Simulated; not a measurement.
**The stack of Ga2Se2 under honeycomb SnS, shifted by a third of the diagonal under a gate**

Wanted: Fermi level and gate voltage of the stack of Ga2Se2 under honeycomb SnS, shifted by a third of the diagonal as it is charged.

Program: an electronic-structure code. Level of theory: plane-wave DFT, PBE-D3(BJ), built-in PAW. Results are calculated unless marked as measured.

Report form: the programs' logs are mostly left out.

### Step 1. The starting structure

The cell holds 6 atoms: 2 Se, 2 Ga, 1 S and 1 Sn. Its edges and angles: a = 3.786 Å, b = 3.786 Å, c = 49.179 Å, α = 90.0°, β = 90.0°, γ = 120.0°. Regions: layer 1: Ga2Se2, 4 atoms (2 Se and 2 Ga); layer 2: honeycomb SnS, 2 atoms (1 S and 1 Sn). Vacuum lies along c.

### Step 2. Relaxation

The starting cell is a guess, so the in-plane lattice and the atoms are relaxed first, with the slab cut off from its images along the normal.

Input file input.yaml:

```yaml
crystal:
  lattice:
    - [3.786, 0.0, 0.0]
    - [-1.893, 3.2787721787, 0.0]
    - [0.0, 0.0, 49.1791049762]
  atoms:
    - { symbol: Se, position: [0.3333333333, 0.6666666667, 0.4076934708] }
    - { symbol: Ga, position: [0.0, 0.0, 0.4293399097] }
    - { symbol: Ga, position: [0.0, 0.0, 0.4789544767] }
    - { symbol: Se, position: [0.3333333333, 0.6666666667, 0.5006009155] }
    - { symbol: S, position: [0.0, 0.0, 0.5626191243] }
    - { symbol: Sn, position: [0.6666666667, 0.3333333333, 0.5923065292] }
  periodic: [true, true, false]
kpoints:
  mp_grid: { grid: [12, 12, 1] }
hamiltonian:
  xc: pbe
  dispersion: d3bj
scf:
  occupations: { method: fermi_dirac, width: 0.05 }
  convergence: { dr2_threshold: 1.0e-09 }
relax:
  f_tol: 0.004
  max_steps: 90
  cell: {}
output:
  write_potential: true
  write_density: true
  volumetric_format: npy
```

Launch:

```
dft run input.yaml --threads 4 --pin off --max-ram 12288MiB --backend cpu --events-out ev --progress --plain --runs-dir out
```

Run time: 1.7 min. Hardware: 4 threads of Arm Neoverse V2, shared host; peak memory 1.3 GiB.

Relaxation path:

| step | energy less that of the first step (eV) | largest force component (eV/Å) | volume (Å³) |
| --- | --- | --- | --- |
| 1 | 0.0000 | 0.8395 | 610.48 |
| 2 | -0.0775 | 0.3110 | 598.39 |
| 3 | -0.0922 | 0.0564 | 602.40 |
| 4 | -0.0946 | 0.0333 | 602.62 |
| 5 | -0.0948 | 0.0053 | 602.24 |
| 6 | -0.0948 | 0.0020 | 602.30 |
| 7* | -0.0945 | 0.0020 | 602.30 |

Relaxation steps marked * repeat the geometry before them on a plane-wave basis chosen anew for their cell, so energy and pressure can jump there.

The run keeps the 6 symmetry operations that it works with, so distortions that break them were not tested.

| cell as run | before | after | change |
| --- | --- | --- | --- |
| a (Å) | 3.786 | 3.761 | -0.7 % |
| b (Å) | 3.786 | 3.761 | -0.7 % |

The atoms that moved most (Å, along periodic axes as changes of fractional coordinates times the final cell, across vacuum about the mean position):

```csv
atom,dx,dy,dz,length
Se1,0.000,0.000,-0.156,0.156
Se4,0.000,0.000,0.088,0.088
S5,0.000,0.000,0.070,0.070
Sn6,0.000,0.000,0.062,0.062
Ga2,0.000,0.000,-0.035,0.035
Ga3,0.000,0.000,-0.030,0.030
```

The relaxed structure:

```xyz
6
Lattice="3.7605 0.0000 0.0000 -1.8803 3.2567 0.0000 0.0000 0.0000 49.1791" Properties=species:S:1:pos:R:3
Se    0.0000    2.1711   19.8944
Ga    0.0000    0.0000   21.0800
Ga    0.0000    0.0000   23.5247
Se    0.0000    2.1711   24.7072
S     0.0000    0.0000   27.7389
Sn    1.8803    1.0856   29.1912
```

The lattice constant a goes from 3.786 to 3.761 Å.

### Step 3. Gated layer, added electrons 0, start network

The slab is cut off from its images along the normal. A charged sheet stands for each gate, the layer takes the opposite charge, and a barrier ahead of the sheet keeps electrons from leaking to it. The uncharged case sets the zero; a dense mesh is needed because few carriers fill a small part of the zone.

The cell differs from the one that the last finished run ended in (c 49.179 → 48.397 Å).

Input file input.yaml:

```yaml
crystal:
  lattice:
    - [3.7605375886, 0.0, 0.0]
    - [-1.8802687943, 3.2567210836, 0.0]
    - [0.0, 0.0, 48.3967818349]
  atoms:
    - { symbol: Se, position: [0.3333333333, 0.6666666667, 0.403952479] }
    - { symbol: Ga, position: [0.0, 0.0, 0.4284486557] }
    - { symbol: Ga, position: [0.0, 0.0, 0.4789628453] }
    - { symbol: Se, position: [0.3333333333, 0.6666666667, 0.5033961673] }
    - { symbol: S, position: [0.0, 0.0, 0.5660396411] }
    - { symbol: Sn, position: [0.6666666667, 0.3333333333, 0.596047521] }
  periodic: [true, true, false]
  symmetry: { detect: true }
kpoints:
  mp_grid: { grid: [54, 54, 1] }
  band_path:
    path: [[0, 0, 0], [0.5, 0, 0], [0.33333333, 0.33333333, 0], [0, 0, 0]]
    npoints: 16
hamiltonian:
  xc: pbe
  dispersion: d3bj
scf:
  occupations: { method: fermi_dirac, width: 0.05 }
  convergence: { dr2_threshold: 1.0e-10 }
output:
  forces: true
  eigenvalues: true
  dos: { projected: true, e_range: [-3, 3], de: 0.01 }
  write_potential: true
  write_density: true
  volumetric_format: npy
  elf: true
external_charges:
  - { charge: 0, barrier: 10, axis: 3, height: 31.347, sigma: 0.25 }
```

It took 5.2 min on 4 threads; peak memory 4.5 GiB.

This step gave:

```
gap along the path                                                                  : 1.259 eV
smallest direct gap along the path                                                  : 1.823 eV
gap, the smaller of path and mesh                                                   : 1.258 eV
potential beyond the upper barrier and gate, less the barrier, from the Fermi level : 3.283 eV
```

Running mean over a fixed 2.5 Å (it still follows the layers) of the planar mean; beyond a gate it holds the 10 eV model barrier. Table of electron's electrostatic potential energy less the Fermi level by z:

z (Å), electron's electrostatic potential energy less the Fermi level (eV) and a bar from the least value:
```
        4        5.0 ################
        5        5.0 ################
        6        5.0 ################
        7        5.0 ################
        8        5.0 ################
        9        5.0 ################
       10        5.0 ################
       11        5.0 ################
       12        5.0 ################
       13        5.0 ################
       14        5.0 ################
       15        5.0 ################
       16        5.0 ################
       17        4.8 ################
       18        3.1 #############
       19       -0.8 ######
       20       -4.1 
       21       -2.8 ##
       22       -1.5 #####
       23       -3.0 ##
       24       -4.0 
       25       -0.5 ######
       26        1.1 #########
       27       -1.7 ####
       28       -4.2 
       29       -2.9 ##
       30        0.5 ########
       31        6.3 ##################
       32       10.8 ##########################
       33       13.3 ##############################
       34       13.3 ##############################
       35       13.3 ##############################
       36       13.3 ##############################
       37       13.3 ##############################
       38       13.3 ##############################
       39       13.3 ##############################
       40       13.3 ##############################
       41       13.3 ##############################
       42       13.3 ##############################
       43       13.3 ##############################
       44       13.3 ##############################
```

The density of states has structure finer than the step of the table below, so its rows give means over 0.2 eV, whole bins alone (the curve runs from -3 to 2.59 eV). Peaks (eV: height): -2.85: 10.3, -2.55: 8.01, -2.16: 6.82, -1.93: 7.93, -1.59: 14.0, 1.99: 6.15, 2.31: 6.79.

Density of states against energy, zero at the Fermi level of the run, which the smearing sets inside the gap; means over each step:

| energy (eV) | density of states (states/eV a cell) |
| --- | --- |
| -2.8 | 6.79 |
| -2.6 | 5.36 |
| -2.4 | 5.61 |
| -2.2 | 4.60 |
| -2.0 | 5.43 |
| -1.8 | 4.50 |
| -1.6 | 6.68 |
| -1.4 | 2.01 |
| -1.2 | 1.12 |
| -1.0 | 0.952 |
| -0.8 | 1.15 |
| -0.6 | 0.894 |
| -0.4 | 0 |
| -0.2 | 0 |
| 0.0 | 0 |
| 0.2 | 0 |
| 0.4 | 0 |
| 0.6 | 0.633 |
| 0.8 | 1.43 |
| 1.0 | 2.78 |
| 1.2 | 1.48 |
| 1.4 | 1.35 |
| 1.6 | 2.50 |
| 1.8 | 4.03 |
| 2.0 | 4.26 |
| 2.2 | 3.57 |
| 2.4 | 4.21 |

Projected DOS per atom over height of the atomic layer and energy from the Fermi level. Layers: Se Ga Ga Se S Sn from below.

Ten even steps from '0' (0.00 states/eV) to '9' (1.76 states/eV), each cell a mean:
```
355301
355301
355313
233214
000014
000025
000047
000023
000000
000000
000000
000000
100100
100200
100100
311300
512596
422577
833533
922941
922951
922952
```
Columns: height of the atomic layer (Å) from 19.6 to 28.8 (not evenly spaced); rows upwards: energy from the Fermi level (eV) from -2.98 to 2.57.

Electronic bands along the path, in eV, zero at the Fermi level of the run, which the smearing sets inside the gap:

| point | band 36 | band 37 | band 38 | band 39 | band 40 | band 41 | band 42 | band 43 |
| --- | --- | --- | --- | --- | --- | --- | --- | --- |
| Γ | -1.37 | -1.24 | -1.24 | -0.69 | 1.14 | 1.52 | 2.22 | 3.74 |
| halfway | -2.12 | -1.92 | -1.60 | -0.98 | 1.36 | 2.03 | 2.29 | 3.14 |
| M | -2.69 | -2.45 | -2.22 | -1.97 | 0.61 | 1.44 | 1.59 | 2.69 |
| halfway | -3.17 | -2.47 | -2.17 | -1.94 | 0.95 | 1.99 | 2.20 | 2.96 |
| K | -2.96 | -2.35 | -2.27 | -2.05 | 0.89 | 1.71 | 2.27 | 2.86 |
| halfway | -2.80 | -2.54 | -1.57 | -1.07 | 1.67 | 2.62 | 2.71 | 3.23 |
| Γ | -1.37 | -1.24 | -1.24 | -0.69 | 1.14 | 1.52 | 2.22 | 3.74 |

Force by atom:

| atom | x (eV/Å) | y (eV/Å) | z (eV/Å) | size |
| --- | --- | --- | --- | --- |
| Se1 | 0.000 | 0.000 | 0.000 | 0.000 |
| Ga2 | 0.000 | 0.000 | 0.002 | 0.002 |
| Ga3 | 0.000 | 0.000 | -0.002 | 0.002 |
| Se4 | 0.000 | 0.000 | 0.000 | 0.000 |
| S5 | 0.000 | 0.000 | -0.012 | 0.012 |
| Sn6 | 0.000 | 0.000 | -0.298 | 0.298 |

Electrostatic potential energy in the ca plane at fractional y = 1.000, with atoms of Ga and S within 0.2 Å of it. With pseudopotentials it is smooth inside the atoms' cores, unlike the true potential.

Ten even steps from '0' (-28 eV) to '9' (1 eV), each cell a mean:
```
99999999999999999999860000374000048999983000
99999999999999999999874102576310268999996201
99999999999999999999887656888765678899998766
99999999999999999998777888999888877899999988
99999999999999999998767889999998876789999998
99999999999999999998777889999988877789999998
99999999999999999998877778898877778899999887
99999999999999999999875324787533578999997534
99999999999999999999862000475100058999984000
99999999999999999999850000264000037999982000
```
Columns run along c (16.0 Å, from fractional 0.25 to 0.58 of the cell; values clipped at the 3rd and 97th percentile), rows up along a (3.8 Å). Atoms in or near the plane, at fractional coordinates: Ga at (0.43, 0.00), Ga at (0.48, 0.00), S at (0.57, 0.00).

ELF in the ca plane at fractional y = 1.000, with atoms of Ga and S within 0.2 Å of it. It is the smooth field of the valence electrons, not physical close to the nuclei.

Ten even steps from '0' (0.00) to '9' (0.91), each cell a mean:
```
20014752001221004997248741000000000000000000
22224753222332001799888632111000000000000000
43234543234554300378886433443200000000000000
65321112246777520023443234576520000000000000
65310001246777740000112234578631000000000000
65311001246777630011222234577631000000000000
64323332335666410146765333555310000000000000
32234653223443101589998532222100000000000000
21124752112221003898678731100000000000000000
10113741111210004996027741000000000000000000
```
Columns run along c (16.0 Å, from fractional 0.42 to 0.75 of the cell), rows up along a (3.8 Å). Atoms in or near the plane, at fractional coordinates: Ga at (0.43, 0.00), Ga at (0.48, 0.00), S at (0.57, 0.00).

Valence density in the ca plane at fractional y = 1.000, with atoms of Ga and S within 0.2 Å of it. It is the smooth field of the valence electrons, not physical close to the nuclei.

Ten steps, logarithmic in the rise over the least value, from '0' (0 e/Å³) to '9' (35 e/Å³), each cell a mean:
```
37852114884100000122222100000000000000000000
13321112332100000012222100000000000000000000
11110000111110000001111100000000000000000000
11000000001111000000000111000000000000000000
10000000001111000000000111000000000000000000
10000000001111000000000111000000000000000000
11000000011110000000111110000000000000000000
12211011221100000012221100000000000000000000
25641113663100000122232100000000000000000000
38972125995100000122122100000000000000000000
```
Columns run along c (16.0 Å, from fractional 0.42 to 0.75 of the cell), rows up along a (3.8 Å). Atoms in or near the plane, at fractional coordinates: Ga at (0.43, 0.00), Ga at (0.48, 0.00), S at (0.57, 0.00).

The gap, the smaller of path and mesh, is 1.258 eV.

### Step 4. Gated layer, added electrons -1×10¹³ per cm², start atoms

input.yaml, the sections that differ from step 3:

```yaml
total_charge: 0.012247
kpoints:
  mp_grid: { grid: [54, 54, 1] }
output:
  forces: true
  eigenvalues: true
  write_potential: true
  write_density: true
  volumetric_format: npy
external_charges:
  - { charge: 0, barrier: 10, axis: 3, height: 31.347, sigma: 0.25 }
  - { charge: -0.012247, axis: 3, height: 32.847, sigma: 0.33 }
# crystal, hamiltonian, scf: as in step 3
```

Run time: 5.4 min. Hardware: 4 threads; peak memory 4.5 GiB.

This step gave:

```yaml
energy_at_zero_smearing: -25434.7562 eV
potential_beyond_the_upper_barrier_and_gate_less_the_barrier_from_the_fermi_level: 4.414 eV
```

Force by atom:

```csv
atom,x (eV/Å),y (eV/Å),z (eV/Å),size
Se1,0.000,0.000,0.001,0.001
Ga2,0.000,0.000,-0.001,0.001
Ga3,0.000,0.000,0.022,0.022
Se4,0.000,0.000,-0.019,0.019
S5,0.000,0.000,-0.039,0.039
Sn6,0.000,0.000,-0.260,0.260
```

Against the uncharged case this takes -1.13 V.

### Step 5. Gated layer, added electrons -2×10¹³ per cm², start atoms

Edit input.yaml of step 4 so:

```diff
@@ -14,3 +14,3 @@
   symmetry: { detect: true }
-total_charge: 0.012247
+total_charge: 0.024494
 kpoints:
@@ -31,2 +31,2 @@
   - { charge: 0, barrier: 10, axis: 3, height: 31.347, sigma: 0.25 }
-  - { charge: -0.012247, axis: 3, height: 32.847, sigma: 0.33 }
+  - { charge: -0.024494, axis: 3, height: 32.847, sigma: 0.33 }
```

It took 5.4 min on 4 threads; peak memory 4.5 GiB; 21 min of CPU time.

Against the uncharged case this takes -1.76 V.

### Step 6. Gated layer, added electrons -4×10¹³ per cm², start atoms

Edit input.yaml of step 5 so:

```diff
@@ -14,3 +14,3 @@
   symmetry: { detect: true }
-total_charge: 0.024494
+total_charge: 0.048988
 kpoints:
@@ -31,2 +31,2 @@
   - { charge: 0, barrier: 10, axis: 3, height: 31.347, sigma: 0.25 }
-  - { charge: -0.024494, axis: 3, height: 32.847, sigma: 0.33 }
+  - { charge: -0.048988, axis: 3, height: 32.847, sigma: 0.33 }
```

It took 5.1 min on 4 threads; peak memory 4.5 GiB; 20 min of CPU time.

Against the uncharged case this takes -2.94 V.

### Step 7. Gated layer, added electrons -7×10¹³ per cm², start atoms

Edit input.yaml of step 6 so:

```diff
@@ -14,3 +14,3 @@
   symmetry: { detect: true }
-total_charge: 0.048988
+total_charge: 0.085729
 kpoints:
@@ -31,2 +31,2 @@
   - { charge: 0, barrier: 10, axis: 3, height: 31.347, sigma: 0.25 }
-  - { charge: -0.048988, axis: 3, height: 32.847, sigma: 0.33 }
+  - { charge: -0.085729, axis: 3, height: 32.847, sigma: 0.33 }
```

Run time: 5.4 min. Hardware: 4 threads; peak memory 4.5 GiB.

Against the uncharged case this takes -4.60 V.

### Step 8. Gated layer, added electrons -11×10¹³ per cm², start atoms

Edit input.yaml of step 7 so:

```diff
@@ -14,3 +14,3 @@
   symmetry: { detect: true }
-total_charge: 0.085729
+total_charge: 0.134717
 kpoints:
@@ -31,2 +31,2 @@
   - { charge: 0, barrier: 10, axis: 3, height: 31.347, sigma: 0.25 }
-  - { charge: -0.085729, axis: 3, height: 32.847, sigma: 0.33 }
+  - { charge: -0.134717, axis: 3, height: 32.847, sigma: 0.33 }
```

Run time: 5.4 min. Hardware: 4 threads; peak memory 4.5 GiB.

Running mean over a fixed 2.5 Å (it still follows the layers) of the planar mean; beyond a gate it holds the 10 eV model barrier. Table of electron's electrostatic potential energy less the Fermi level by z:

```csv
z (Å),electron's electrostatic potential energy less the Fermi level (eV)
4,5.27
6,5.27
8,5.27
10,5.27
12,5.27
14,5.27
16,5.26
18,3.39
20,-3.76
22,-1.19
24,-3.53
26,1.90
28,-3.03
30,2.44
32,15.7
34,19.9
36,20.0
38,20.0
40,20.0
42,20.0
44,20.0
```

Against the uncharged case this takes -6.70 V.

### Step 9. Gated layer, added electrons 2×10¹³ per cm²

input.yaml, the sections that differ from step 8:

```yaml
total_charge: -0.024494
kpoints:
  mp_grid: { grid: [54, 54, 1] }
  band_path:
    path: [[0, 0, 0], [0.5, 0, 0], [0.33333333, 0.33333333, 0], [0, 0, 0]]
    npoints: 16
output:
  forces: true
  eigenvalues: true
  dos: { projected: true, e_range: [-3, 3], de: 0.01 }
  write_potential: true
  write_density: true
  volumetric_format: npy
  elf: true
external_charges:
  - { charge: 0, barrier: 10, axis: 3, height: 31.347, sigma: 0.25 }
  - { charge: 0.024494, axis: 3, height: 32.847, sigma: 0.33 }
# crystal, hamiltonian, scf: as in step 8
```

Wall time 5.9 min (4 threads); peak memory 4.5 GiB; 24 min of CPU time.

The density of states has structure finer than the step of the table below, so its rows give means over 0.1 eV, whole bins alone (the curve runs from -3 to 1.99 eV). Peaks (eV: height): -2.86: 6.75, -2.49: 8.75, -2.16: 15.8, -1.20: 3.45, 0.40: 4.72, 1.77: 6.32.

Table of density of states by energy, zero at the Fermi level; means over each step:

energy (eV), density of states (states/eV a cell) and a bar:
```
     -2.9        5.6 #######################
     -2.8        4.0 ################
     -2.7        5.4 ######################
     -2.6        5.2 #####################
     -2.5        6.5 ##########################
     -2.4        4.7 ###################
     -2.3        4.3 #################
     -2.2        7.4 ##############################
     -2.1        5.1 #####################
     -2.0        2.3 #########
     -1.9        1.9 ########
     -1.8        1.5 ######
     -1.7        1.0 ####
     -1.6        0.9 ####
     -1.5        1.0 ####
     -1.4        1.0 ####
     -1.3        1.2 #####
     -1.2        1.5 ######
     -1.1        0.0 
     -1.0        0.0 
     -0.9        0.0 
     -0.8        0.0 
     -0.7        0.0 
     -0.6        0.0 
     -0.5        0.0 
     -0.4        0.0 
     -0.3        0.0 
     -0.2        0.0 
     -0.1        0.0 
      0.0        0.1 
      0.1        1.4 ######
      0.2        1.4 #####
      0.3        1.8 #######
      0.4        3.4 ##############
      0.5        2.0 ########
      0.6        1.5 ######
      0.7        1.3 #####
      0.8        1.2 #####
      0.9        1.3 #####
      1.0        1.8 #######
      1.1        2.8 ############
      1.2        3.6 ##############
      1.3        4.3 #################
      1.4        4.3 #################
      1.5        4.0 ################
      1.6        3.2 #############
      1.7        3.9 ################
      1.8        4.9 ####################
      1.9        3.7 ###############
```

Against the uncharged case this takes +1.51 V.

### Step 10. Gated layer, added electrons 6×10¹³ per cm²

Edit input.yaml of step 9 so:

```diff
@@ -14,3 +14,3 @@
   symmetry: { detect: true }
-total_charge: -0.024494
+total_charge: -0.073482
 kpoints:
@@ -36,2 +36,2 @@
   - { charge: 0, barrier: 10, axis: 3, height: 31.347, sigma: 0.25 }
-  - { charge: 0.024494, axis: 3, height: 32.847, sigma: 0.33 }
+  - { charge: 0.073482, axis: 3, height: 32.847, sigma: 0.33 }
```

Wall time 6.1 min (4 threads); peak memory 4.5 GiB.

Against the uncharged case this takes +3.43 V.

(Continued in part 2 of 2.)

[Logs are printed without paths, hosts, clocks, repeated set-up lines and the standing remarks that a program may print on its own settings, such as how far it seeks lower states.]

[Hosts, paths, dates, database ids (printed as entryN), source tags and the programs' standing remarks are cut or masked in the printed files.]

[Maps of the electrostatic potential energy from the program leave out the sawtooth potential of an applied field or a dipole correction, so their vacuum need not be flat; planar profiles and work functions include it.]
